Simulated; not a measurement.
## H-SiSi-F chair monolayer in a perpendicular field

Aim: how the H-SiSi-F chair monolayer screens a field along its normal, and what the field does to its bands. A positive field points along +c.

Program: an electronic-structure code. Level of theory: plane-wave DFT, PBE-D3(BJ), built-in PAW. Results are calculated unless marked as measured.

**1. The structure**

The cell holds 4 atoms: 1 F, 2 Si and 1 H. Cell: a = 3.663 Å, b = 3.663 Å, c = 38.640 Å, α = 90.0°, β = 90.0°, γ = 120.0°. Vacuum lies along c.

**2. Relaxation**

The starting cell is a guess, so the in-plane lattice and the atoms are relaxed first, with the slab cut off from its images along the normal.

The input, input.yaml:

```yaml
crystal:
  lattice:
    - [3.663, 0.0, 0.0]
    - [-1.8315, 3.1722510541, 0.0]
    - [0.0, 0.0, 38.6399999995]
  atoms:
    - { symbol: F, position: [0.6666666667, 0.3333333333, 0.450310559] }
    - { symbol: Si, position: [0.6666666667, 0.3333333333, 0.4937888199] }
    - { symbol: Si, position: [0.3333333333, 0.6666666667, 0.5129399586] }
    - { symbol: H, position: [0.3333333333, 0.6666666667, 0.549689441] }
  periodic: [true, true, false]
kpoints:
  mp_grid: { grid: [12, 12, 1] }
hamiltonian:
  xc: pbe
  dispersion: d3bj
scf:
  occupations: { method: fermi_dirac, width: 0.05 }
  convergence: { dr2_threshold: 1.0e-09 }
relax:
  f_tol: 0.004
  max_steps: 90
  cell: {}
output:
  write_potential: true
  write_density: true
  volumetric_format: npy
```

Command:

```console
> dft run input.yaml --threads 2 --pin off --max-ram 3072MiB --backend cpu --events-out ev --progress --plain --runs-dir out
```

Numbers of over 12 decimals in the logs are rounded to 6 here.

What it wrote:

```text
Warning: relax.cell: scf.convergence.dr2_threshold = 1e-9 eV is looser than the 2.08827558543e-10 eV advised for a relaxation that steers and ends on the stress (1e-10 eV for each atom of the cell: 4, times the square of relax.cell.stress_2d_tol = 0.05 N/m over 13.8 Å (the atoms' height at the walk's start and 5 Å past either face), 3.613e-2 GPa, over a crystal's default 0.05). What an SCF threshold leaves in a stress goes as its square root, and in the free energy as the threshold itself, and one threshold admits the most on a small cell: [figures from the program's tests cut] Set scf.convergence.dr2_threshold to 2.08827558543e-10 eV or tighter. [rest of the remark cut]
Engine: dft, x86_64-unknown-linux-gnu
Pseudopotentials: kind: paw
Pseudopotential: F, paw, valence charge 7, recommended cutoff 420 eV (normal), F.paw
Pseudopotential: Si, paw, valence charge 4, recommended cutoff 420 eV (normal), Si.paw
Pseudopotential: H, paw, valence charge 1, recommended cutoff 420 eV (normal), H.paw
Functional definition: PBE
  parameter kappa = 0.804
  parameter beta = 0.066725
  exchange = pbe_x(kappa = kappa, mu = beta*pi^2/3)
  correlation = pbe_c(beta = beta)
Crystal: 4 atoms, lattice volume = 448.995 Å³
Basis set: ecut = 420 eV, 8697 PW (Γ), exchange–correlation on 50×50×540 points (8 copies of the dense FFT grid, shifted against one another)
Bands: 12, of which v1, the nominal top of the filled ones, is band 8 counted from 1 (7 counted from 0)
Symmetry: 6 space group operations
Space group: P3m1 (ITA 156), of the structure as read, at distance tolerance 7.7e-5 Å
k-points: 19 of 144 (time reversal used)
Non-local potential: F, projectors of the file, l = 0: 2, l = 1: 2, l = 2: 1
Non-local potential: Si, projectors of the file, l = 0: 2, l = 1: 2, l = 2: 2
Non-local potential: H, projectors of the file, l = 0: 2, l = 1: 1
PAW form: soft (Blöchl's): semilocal exchange-correlation on the pseudo side does not see the compensation charge
PAW one-centre angular grid: F, 110 points (default); XC on 64 Gauss nodes
PAW one-centre angular grid: Si, 110 points (default); XC on 64 Gauss nodes
PAW one-centre angular grid: H, 110 points (default); XC on 64 Gauss nodes
Initial density: superposition of atomic densities (neutral atoms: chi_scale 0, normalization atom), corrected by the library's trained network
Initial wavefunctions: pseudopotential atomic-orbital guess
Functional: x = pbe(κ = 0.804, μ = 0.219515), c = pbe(β = 0.066725)
SCF iter   1: F=—  HF=-2096.458920 eV  |F-HF|=—  |Δ(HF+E_count)|=         —  Δρ=1.43e-3  dr2=3.06e-2  ethr=1.77e-3  ⟨swp⟩=12.6  Hψ=2567  notcnv=0
preconditioner: auto → Resta (q_TF=auto, 1.565 Å⁻¹)  ε∞=1.5  [insulator: Δε(μ)=1.538 eV  Ē_g=9.247 eV  σ=0.050 eV  W_gap=1.00  n_scr=18 (ndim 8)  ℏωp=6.6 eV  f_vac=0.829  D(μ)=0.00/eV (n_scr^D=0)  ε∞_Penn≈1.5  vacuum switching on, ρ_ref=6.2e-3 e/Å³]
SCF iter   2: F=—  HF=-2096.456751 eV  |F-HF|=—  |Δ(HF+E_count)|=   2.17e-3  Δρ=9.84e-4  dr2=1.37e-2  ethr=1.92e-4  ⟨swp⟩=4.6  Hψ=679  notcnv=0
SCF iter   3: F=—  HF=-2096.454618 eV  |F-HF|=—  |Δ(HF+E_count)|=   2.13e-3  Δρ=4.37e-4  dr2=1.03e-3  ethr=8.56e-5  ⟨swp⟩=3.5  Hψ=425  notcnv=0
SCF iter   4: F=—  HF=-2096.455185 eV  |F-HF|=—  |Δ(HF+E_count)|=   5.67e-4  Δρ=1.41e-4  dr2=1.08e-4  ethr=6.45e-6  ⟨swp⟩=2.9  Hψ=485  notcnv=0
SCF iter   5: F=—  HF=-2096.455342 eV  |F-HF|=—  |Δ(HF+E_count)|=   1.57e-4  Δρ=4.68e-5  dr2=9.11e-6  ethr=6.72e-7  ⟨swp⟩=2.6  Hψ=457  notcnv=0
SCF iter   6: F=—  HF=-2096.455345 eV  |F-HF|=—  |Δ(HF+E_count)|=   2.70e-6  Δρ=1.89e-5  dr2=1.21e-6  ethr=5.70e-8  ⟨swp⟩=3.1  Hψ=515  notcnv=0
SCF iter   7: F=—  HF=-2096.455350 eV  |F-HF|=—  |Δ(HF+E_count)|=   5.02e-6  Δρ=2.70e-6  dr2=2.53e-8  ethr=7.55e-9  ⟨swp⟩=2.8  Hψ=444  notcnv=0
SCF iter   8: F=—  HF=-2096.455350 eV  |F-HF|=—  |Δ(HF+E_count)|=   1.24e-7  Δρ=6.68e-7  dr2=1.10e-9  ethr=1.58e-10  ⟨swp⟩=2.7  Hψ=422  notcnv=0
SCF iter   9: F=-2096.455350 eV  HF=-2096.455350 eV  |F-HF|=3.87e-11  |Δ(HF+E_count)|=   4.93e-9  Δρ=9.39e-8  dr2=2.60e-11  ethr=6.25e-12  ⟨swp⟩=11.5  Hψ=1788  notcnv=0
SCF 1 converged in 9 iterations: F = -2096.455350 eV  dr2 = 2.60e-11
  greatest PAW one-centre occupation: 0.932 electrons in one spin orbital (limit 2), on the F atom at site 0 (counted from 0), in its partial waves of l = 0
relax step   1: F+E_penalty+E_count = -2096.45535000 eV  Δ(F+E_penalty+E_count) = +0.000e0 eV  max|allowed force component| = 2.359e0 eV/Å  Δτ_max = 0.0000 Å  P = +6.269 N/m  Ω = 448.995 Å³  fix = [c, alpha, beta]  reactions: c +0.000 N/m  (9 SCF iters, accepted)
Crystal: 4 atoms, lattice volume = 476.290 Å³
Basis set: ecut = 420 eV, 9321 PW (Γ), exchange–correlation on 50×50×540 points (8 copies of the dense FFT grid, shifted against one another)
Initial density: handed on by an earlier stage of this run
Initial wavefunctions: those handed on with the density
iter 1 solved again at ethr=1.77e-4 eV; its pass at ethr=3.10e-3 eV (dr2=2.83e-2 eV) is discarded
SCF iter   1: F=—  HF=-2096.731870 eV  |F-HF|=—  |Δ(HF+E_count)|=         —  Δρ=2.33e-3  dr2=2.90e-2  ethr=1.77e-4  ⟨swp⟩=2.2  Hψ=2315  notcnv=0
preconditioner: auto → Resta (q_TF=auto, 1.550 Å⁻¹)  ε∞=1.5  [insulator: Δε(μ)=1.593 eV  Ē_g=9.202 eV  σ=0.050 eV  W_gap=1.00  n_scr=18 (ndim 8)  ℏωp=6.4 eV  f_vac=0.833  D(μ)=0.00/eV (n_scr^D=0)  ε∞_Penn≈1.5  vacuum switching on, ρ_ref=6.1e-3 e/Å³]
SCF iter   2: F=—  HF=-2096.723889 eV  |F-HF|=—  |Δ(HF+E_count)|=   7.98e-3  Δρ=1.02e-3  dr2=4.61e-3  ethr=1.77e-4  ⟨swp⟩=3.3  Hψ=481  notcnv=0
SCF iter   3: F=—  HF=-2096.723141 eV  |F-HF|=—  |Δ(HF+E_count)|=   7.48e-4  Δρ=1.62e-4  dr2=2.22e-4  ethr=2.88e-5  ⟨swp⟩=2.8  Hψ=470  notcnv=0
SCF iter   4: F=—  HF=-2096.723156 eV  |F-HF|=—  |Δ(HF+E_count)|=   1.47e-5  Δρ=7.87e-5  dr2=1.10e-4  ethr=1.39e-6  ⟨swp⟩=2.8  Hψ=426  notcnv=0
SCF iter   5: F=—  HF=-2096.723144 eV  |F-HF|=—  |Δ(HF+E_count)|=   1.20e-5  Δρ=4.23e-5  dr2=6.49e-6  ethr=6.85e-7  ⟨swp⟩=1.8  Hψ=272  notcnv=0
SCF iter   6: F=—  HF=-2096.723209 eV  |F-HF|=—  |Δ(HF+E_count)|=   6.54e-5  Δρ=2.32e-5  dr2=2.31e-6  ethr=4.06e-8  ⟨swp⟩=2.7  Hψ=448  notcnv=0
SCF iter   7: F=—  HF=-2096.723209 eV  |F-HF|=—  |Δ(HF+E_count)|=   6.90e-7  Δρ=4.64e-6  dr2=8.41e-8  ethr=1.44e-8  ⟨swp⟩=2.7  Hψ=426  notcnv=0
SCF iter   8: F=—  HF=-2096.723215 eV  |F-HF|=—  |Δ(HF+E_count)|=   6.78e-6  Δρ=1.16e-6  dr2=4.01e-9  ethr=5.26e-10  ⟨swp⟩=2.6  Hψ=428  notcnv=0
SCF iter   9: F=-2096.723215 eV  HF=-2096.723215 eV  |F-HF|=1.26e-10  |Δ(HF+E_count)|=   1.16e-9  Δρ=2.55e-7  dr2=1.36e-10  ethr=6.25e-12  ⟨swp⟩=11.4  Hψ=1784  notcnv=0
[...]
relax step   5: F+E_penalty+E_count = -2096.79709468 eV  Δ(F+E_penalty+E_count) = -3.269e-3 eV  max|allowed force component| = 1.041e-2 eV/Å  Δτ_max = 0.0148 Å  P = -0.077 N/m  Ω = 503.650 Å³  energy of the carried Pulay correction = -1.179e-2 eV  fix = [c, alpha, beta]  reactions: c -0.000 N/m  (8 SCF iters, accepted)
relax step   6: F+E_penalty+E_count = -2096.79737954 eV  Δ(F+E_penalty+E_count) = -2.849e-4 eV  max|allowed force component| = 5.730e-3 eV/Å  Δτ_max = 0.0017 Å  P = -0.010 N/m  Ω = 502.689 Å³  energy of the carried Pulay correction = -1.159e-2 eV  fix = [c, alpha, beta]  reactions: c -0.000 N/m  (6 SCF iters, accepted)
relax step   7: F+E_penalty+E_count = -2096.79740671 eV  Δ(F+E_penalty+E_count) = -2.718e-5 eV  max|allowed force component| = 2.512e-4 eV/Å  Δτ_max = 0.0002 Å  P = -0.001 N/m  Ω = 502.566 Å³  energy of the carried Pulay correction = -1.157e-2 eV  fix = [c, alpha, beta]  reactions: c -0.000 N/m  (5 SCF iters, accepted)
relax step   8: F+E_penalty+E_count = -2096.82365177 eV  Δ(F+E_penalty+E_count) = -2.625e-2 eV  max|allowed force component| = 6.744e-3 eV/Å  Δτ_max = 0.0000 Å  P = +0.398 N/m  Ω = 502.566 Å³  fix = [c, alpha, beta]  reactions: c +0.000 N/m  stress off target by 3.98e-1 N/m on what of the cell is left free  SCF on the basis re-selected at this cell (its energy is not comparable with the rows above)  (8 SCF iters)
relax step   9: F+E_penalty+E_count = -2096.82449120 eV  Δ(F+E_penalty+E_count) = -8.394e-4 eV  max|allowed force component| = 2.301e-3 eV/Å  Δτ_max = 0.0034 Å  P = +0.096 N/m  Ω = 506.856 Å³  energy of the carried Pulay correction = -8.711e-4 eV  fix = [c, alpha, beta]  reactions: c +0.000 N/m  (7 SCF iters, accepted)
relax step  10: F+E_penalty+E_count = -2096.82430580 eV  Δ(F+E_penalty+E_count) = +1.854e-4 eV  max|allowed force component| = 5.563e-4 eV/Å  Δτ_max = 0.0011 Å  P = +0.002 N/m  Ω = 508.240 Å³  energy of the carried Pulay correction = -1.166e-3 eV  fix = [c, alpha, beta]  reactions: c +0.000 N/m  (7 SCF iters, accepted)
iter 1 solved again at ethr=1.19e-6 eV; its pass at ethr=3.10e-3 eV (dr2=1.90e-4 eV) is discarded
SCF iter   1: F=—  HF=-2096.824863 eV  |F-HF|=—  |Δ(HF+E_count)|=         —  Δρ=3.27e-5  dr2=5.55e-7  ethr=1.19e-6  ⟨swp⟩=4.6  Hψ=3351  notcnv=0
eigensolver tolerance schedule: the retry pair's looser diagonalisation over-reported the residual by 340.67 of it (diagonalisation noise at 0.15 of the residual, at the tolerance the schedule requests for it); recorded, not acted on — ethr = c·dr2/N_el stays at c = 1.0e-1
preconditioner: auto → Resta (q_TF=auto, 1.533 Å⁻¹)  ε∞=1.4  [insulator: Δε(μ)=1.653 eV  Ē_g=9.286 eV  σ=0.050 eV  W_gap=1.00  n_scr=18 (ndim 8)  ℏωp=6.2 eV  f_vac=0.832  D(μ)=0.00/eV (n_scr^D=0)  ε∞_Penn≈1.4  vacuum switching on, ρ_ref=6.3e-3 e/Å³]
SCF iter   2: F=—  HF=-2096.825310 eV  |F-HF|=—  |Δ(HF+E_count)|=   4.47e-4  Δρ=1.50e-5  dr2=1.40e-7  ethr=3.47e-9  ⟨swp⟩=3.4  Hψ=544  notcnv=0
SCF iter   3: F=—  HF=-2096.825454 eV  |F-HF|=—  |Δ(HF+E_count)|=   1.44e-4  Δρ=5.84e-6  dr2=4.71e-8  ethr=8.72e-10  ⟨swp⟩=2.3  Hψ=382  notcnv=0
SCF iter   4: F=—  HF=-2096.825487 eV  |F-HF|=—  |Δ(HF+E_count)|=   3.34e-5  Δρ=1.54e-6  dr2=1.63e-8  ethr=2.95e-10  ⟨swp⟩=2.3  Hψ=398  notcnv=0
iter 5 met the thresholds in force, and the SCF goes on: an eigenvalue changes by 12.60 meV, over its tolerance of 1.10 meV (output.eigenvalues, Limitations)
SCF iter   5: F=-2096.825490 eV  HF=-2096.825489 eV  |F-HF|=5.49e-7  |Δ(HF+E_count)|=   1.76e-6  Δρ=4.48e-7  dr2=4.25e-10  ethr=6.25e-12  ⟨swp⟩=13.7  Hψ=2153  notcnv=0
SCF iter   6: F=-2096.825490 eV  HF=-2096.825490 eV  |F-HF|=1.32e-7  |Δ(HF+E_count)|=   4.17e-7  Δρ=1.20e-7  dr2=3.53e-11  ethr=2.65e-12  ⟨swp⟩=8.2  Hψ=1549  notcnv=0
SCF 11 converged in 6 iterations: F = -2096.825490 eV  dr2 = 3.53e-11
relax step  11: F+E_penalty+E_count = -2096.82548967 eV  Δ(F+E_penalty+E_count) = -1.184e-3 eV  max|allowed force component| = 7.221e-4 eV/Å  Δτ_max = 0.0000 Å  P = +0.009 N/m  Ω = 508.240 Å³  fix = [c, alpha, beta]  reactions: c +0.000 N/m  stress off target by 9.15e-3 N/m on what of the cell is left free  SCF on the basis re-selected at this cell (its energy is not comparable with the rows above)  (6 SCF iters)
basis re-selected at this cell: Δ(F+E_penalty+E_count) = -1.184e-3 eV, ΔP = +0.007 N/m vs the last step (what re-selecting the basis moved, of the pressure what is left beyond the Pulay correction that the steps carried, after the strain that the cell walked since its last selection, with what the two solves' SCF thresholds leave and, on support functions, any second-order correction that the steps lacked; it is no m [...]
WARN: The output density's exchange-correlation potential varies sharply where the density is thin. Do not read a vacuum level from v_tot or v_xc, or from such a field of the output density. On a cell that repeats whose density bears no net charge and no dipole along the vacuum's axis use v_es (v_loc + v_h of the components); under efield.dipole_correction with no amplitude use v_es + v_field, which holds any externa [...]
SCF converged after 6 iterations
an eigenvalue changed by more than its tolerance at an iteration that met the thresholds in force, so the SCF went on 1 time: the last check found none over its tolerance
Free energy (F): -2096.825490 eV
Harris-Foulkes:  -2096.825490 eV  (|F-HF|=1.32e-7)
Internal energy: -2096.825490 eV  (E = F + TS)
E sigma→0 (E₀):  -2096.825490 eV
Fermi energy:    -4.969821 eV
--- Per-component energies (eV) ---
  E_band       = -211.015173
  E_kinetic    = 301.080938
  E_local      = -15316.813076  (includes V_loc(G=0)·N_el)
  E_nonlocal   = 126.229342
  E_hartree    = 7478.220422
  E_xc         = -198.395056
  E_vxc        = -206.245276  (∫ρ·V_xc dr)
  E_paw        = -1226.649231  (= ΣΔE_a)
  E_vpaw       = -71.709063  (= ΣTr[D̂ρ^β])
  E_aug_tail   = 0.000850  (compensation charges beyond the density's cutoff)
  E_ewald      = 6739.868730
  E_disp       = -0.368410  (pairwise vdW)
  E_smearing   = -0.000000  (= −TS)
  E_closure    = -0.000000  (closes the sum)
  Σ components = -2096.825490   (vs F -2096.825490, Δ=0.00e0)
--- Forces (eV/Å), atoms counted from 1 ---
  atom   1  F     -0.00000000     0.00000000    -0.00073279
  atom   2  Si    -0.00000000    -0.00000000     0.00043955
  atom   3  Si     0.00000000     0.00000000    -0.00018716
  atom   4  H      0.00000000     0.00000000     0.00043746
  max |Σ_I F_I| component: 4.29e-5 eV/Å
--- 2D stress c σ (N/m, compression-positive) ---
        0.009145       0.000000       0.000000
        0.000000       0.009145      -0.000000
        0.000000      -0.000000       0.000000
  P = ½ c Tr σ = 0.0091 N/m
--- Band table (eV; the first three rows and the last of 19) ---
  k-point 0: bands = [... 4 lower, -10.6307, -9.8505, -5.8177, -5.8177, -4.1644, -2.0338, -1.9581, -1.9581]
  k-point 1: bands = [... 4 lower, -10.6402, -9.8238, -6.4167, -5.9560, -3.8094, -2.1097, -1.7342, -1.6687]
  k-point 2: bands = [... 4 lower, -10.6664, -9.7866, -7.4182, -6.2684, -3.4965, -2.2799, -1.1906, -0.9155]
  k-point 18: bands = [... 4 lower, -10.8673, -10.8038, -8.7023, -8.5232, -2.1234, -1.0082, -0.3854, 0.7703]
  the weakly bound empty levels are not read free of the cell's end (no_gap_told)
--- Relaxed structure (9 steps of the walk, 8 accepted, 2 SCFs on fresh bases) ---
  F+E_penalty+E_count = -2096.82548967 eV   max|allowed force component| = 7.221e-4 eV/Å   (the final SCF, on the basis selected at the relaxed cell)
  cell:  # Å, volume = 508.2403 Å³
    - [3.897182, 0, 0]
    - [-1.948591, 3.375059, 0]
    - [0, 0, 38.6399999995]
  atoms:
    - { symbol: F, position: [0.666667, 0.333333, 0.451269] }
    - { symbol: Si, position: [0.666667, 0.333333, 0.493225] }
    - { symbol: Si, position: [0.333333, 0.666667, 0.511666] }
    - { symbol: H, position: [0.333333, 0.666667, 0.550569] }
```

The job ended after 47 s (2 threads of Intel Xeon Platinum 8375C at 2.90GHz (Ice Lake), shared host; peak memory 0.69 GiB).

Step by step:

| step | energy less that of the first step (eV) | largest force component (eV/Å) | volume (Å³) |
| --- | --- | --- | --- |
| 1 | 0.0000 | 2.3587 | 449.00 |
| 2 | -0.2679 | 1.2599 | 476.29 |
| 3 | -0.3385 | 0.1680 | 501.51 |
| 4 | -0.3381 | 0.2620 | 501.90 |
| 5 | -0.3417 | 0.0104 | 503.65 |
| 6 | -0.3420 | 0.0057 | 502.69 |
| 7 | -0.3421 | 0.0003 | 502.57 |
| 8* | -0.3683 | 0.0067 | 502.57 |
| 9 | -0.3691 | 0.0023 | 506.86 |
| 10 | -0.3690 | 0.0006 | 508.24 |
| 11* | -0.3701 | 0.0007 | 508.24 |

Relaxation steps marked * repeat the geometry before them on a plane-wave basis chosen anew for their cell, so energy and pressure can jump there. Relaxation step 4 was tried and not accepted.

Forces are held to the 6 operations that the run works with; a distortion that breaks them can't arise in this run.

| cell as run | before | after | change |
| --- | --- | --- | --- |
| a (Å) | 3.663 | 3.897 | +6.4 % |
| b (Å) | 3.663 | 3.897 | +6.4 % |

The atoms that moved most (Å, along periodic axes as changes of fractional coordinates times the final cell, across vacuum about the mean position):

| atom | dx | dy | dz | length |
| --- | --- | --- | --- | --- |
| Si3 | 0.000 | 0.000 | -0.049 | 0.049 |
| F1 | 0.000 | 0.000 | 0.037 | 0.037 |
| H4 | 0.000 | 0.000 | 0.034 | 0.034 |
| Si2 | 0.000 | 0.000 | -0.022 | 0.022 |

Final coordinates:

```xyz
4
Lattice="3.8972 0.0000 0.0000 -1.9486 3.3751 0.0000 0.0000 0.0000 38.6400" Properties=species:S:1:pos:R:3
F     1.9486    1.1250   17.4370
Si    1.9486    1.1250   19.0582
Si    0.0000    2.2500   19.7708
H     0.0000    2.2500   21.2740
```

The lattice constant a goes from 3.663 to 3.897 Å.

(Continued in part 2 of 2.)

[Logs are printed without paths, hosts, clocks, repeated set-up lines and the standing remarks that a program may print on its own settings, such as how far it seeks lower states.]

[Hosts, paths, dates, database ids (printed as entryN), source tags and the programs' standing remarks are cut or masked in the printed files.]

[Maps of the electrostatic potential energy from the program leave out the sawtooth potential of an applied field or a dipole correction, so their vacuum need not be flat; planar profiles and work functions include it.]
